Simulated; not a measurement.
Records of electronic-structure calculations.

```json
{"subject": "Be2Al (built on the sites of a database entry of Be2B): from the cell to its phonons", "lattice_ang": [[0.0, 2.7252, 2.7252], [2.7252, 0.0, 2.7252], [2.7252, 2.7252, 0.0]], "atoms": [["Be", 0.25, 0.25, 0.25], ["Be", 0.75, 0.75, 0.75], ["Al", 0.0, 0.0, 0.0]], "method": "DFT PBEsol, scalar-relativistic, plane waves, PAW", "program": "unnamed code", "settings_of_one_run": "cutoff 420 eV, 12×12×12 k-mesh, 4×4×4 q-mesh, Methfessel-Paxton occupations, smearing width 0.15 eV", "cost": "5 runs, 1.8 min in all on 4 threads of Arm Neoverse V1, shared host (the runs of this entry)", "notes": "The structure was built from a prototype and need not be the compound’s stable phase. The program’s warnings: eigensolver not converged and vibrations at or below zero. With no gap, or one that is small against the smearing, the frequencies hang on the k mesh and the smearing, most of all near Kohn anomalies. The phonon runs are without spin polarisation, although the cell has an odd electron count. A phonon run warned that its eigensolver left some bands unconverged in a pass. The starting cell was built on a prototype and not taken from a measurement, so the phase need not exist. These are harmonic frequencies at zero temperature: anharmonic shifts, linewidths and thermal expansion are left out.", "results": {"space_group_after_relaxation_within_0p01_a": "Fm-3m", "volume_per_atom": "13.5 Å³", "electronic_character": "no gap on this mesh", "highest_optical_mode_at_the_zone_centre_no_lo_to_term": "484 cm⁻¹", "lowest_optical_zone_centre_mode": "279 cm⁻¹", "lowest_mode_on_the_q_mesh_acoustic_modes_at_gamma_apart": "-206 cm⁻¹", "highest_frequency_on_the_path_or_at_a_solved_wavevector": "486 cm⁻¹", "imaginary_modes_on_the_4x4x4_q_mesh": "yes"}}
```

[Logs are printed without paths, hosts, clocks, repeated set-up lines and the standing remarks that a program may print on its own settings, such as how far it seeks lower states.]

[Hosts, paths, dates, database ids (printed as entryN), source tags and the programs' standing remarks are cut or masked in the printed files.]
